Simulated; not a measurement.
# A thicker film of KCaF3 (001), KF faces from two thinner ones

In a field along its normal an insulating film takes a dipole p. Written as a length, p/(ε₀AE), it should grow by 1 − 1/ε for each ångström added.

Set-up. Plane waves with PAW datasets (the program's set soft_2), PBE; perovskite films relaxed at a bulk in-plane lattice constant near the measured one, then held in weak fields of both signs with a dipole correction (A is the cell's area, E the outer field).

```
    run  distance between the outer atoms (Å)  p/(ε₀AE) (Å)
2 units                                 9.012         5.832
3 units                                13.526         8.140
5 units                                22.556             ?
```

Q: Estimate the withheld value from the rows shown.

Two rows fix a line: slope = (8.140 − 5.832) / (13.526 − 9.012) = 0.5113, intercept 1.2242. That slope means ε = 1/(1 − 0.5113) = 2.05. At 22.556 it gives 0.5113 × 22.556 + 1.2242 = 12.757 Å, beyond the rows fitted. Rounding of the rows alone allows about ±0.004 Å there; two rows can't show whether the line holds.

The run itself gives 12.761 Å: a miss of +0.004 Å, or 0.0 % of the value. The length is met to within 1 %, though ε is more sensitive than the length: the two thickest films give ε = 2.05.

**Limits.** This is the electronic response alone. A unit is one step of the cut along the normal (a plane, a pair of planes or a cell), and the layers relax along it, away from their bulk spacing where the functional's lattice constant differs from the one held.

Wall times in the study that this comes from, which may hold more runs than are used here, all on 4 threads of Arm Neoverse V1, shared host:

| run | level | formula | atoms | k-mesh | cutoff | runs | wall time |
| --- | --- | --- | --- | --- | --- | --- | --- |
| relaxation of atoms | PBE | K3Ca2F7 | 12 | 6×6×1 | 420 eV | 3 | 32 to 55 s each |
| SCF | PBE | K3Ca2F7 | 12 | 6×6×1 | 420 eV | 2 | 12 s each |
| relaxation of atoms | PBE | K4Ca3F10 | 17 | 6×6×1 | 420 eV | 1 | 2.1 min |
| SCF | PBE | K4Ca3F10 | 17 | 6×6×1 | 420 eV | 2 | 22 s each |
| relaxation of atoms and DOS | PBE | K6Ca5F16 | 27 | 6×6×1 | 420 eV | 1 | 4.6 min |
| SCF | PBE | K6Ca5F16 | 27 | 6×6×1 | 420 eV | 2 | 55 to 57 s each |
| relaxation of atoms | PBE | K6Ca5F16 | 27 | 6×6×1 | 420 eV | 2 | 2.5 min each |
| SCF and bands | PBE | KCaF3 | 5 | 6×6×6 | 420 eV | 1 | 1.8 s |
| align-bands (post-processing) | PBE | K6Ca5F16 | 27 | – | – | 2 | 0.07 to 0.08 s each |
| SCF | HSE06 | KCaF3 | 5 | 4×4×4 | 420 eV | 1 | 7.3 s |

[Logs are printed without paths, hosts, clocks, repeated set-up lines and the standing remarks that a program may print on its own settings, such as how far it seeks lower states.]
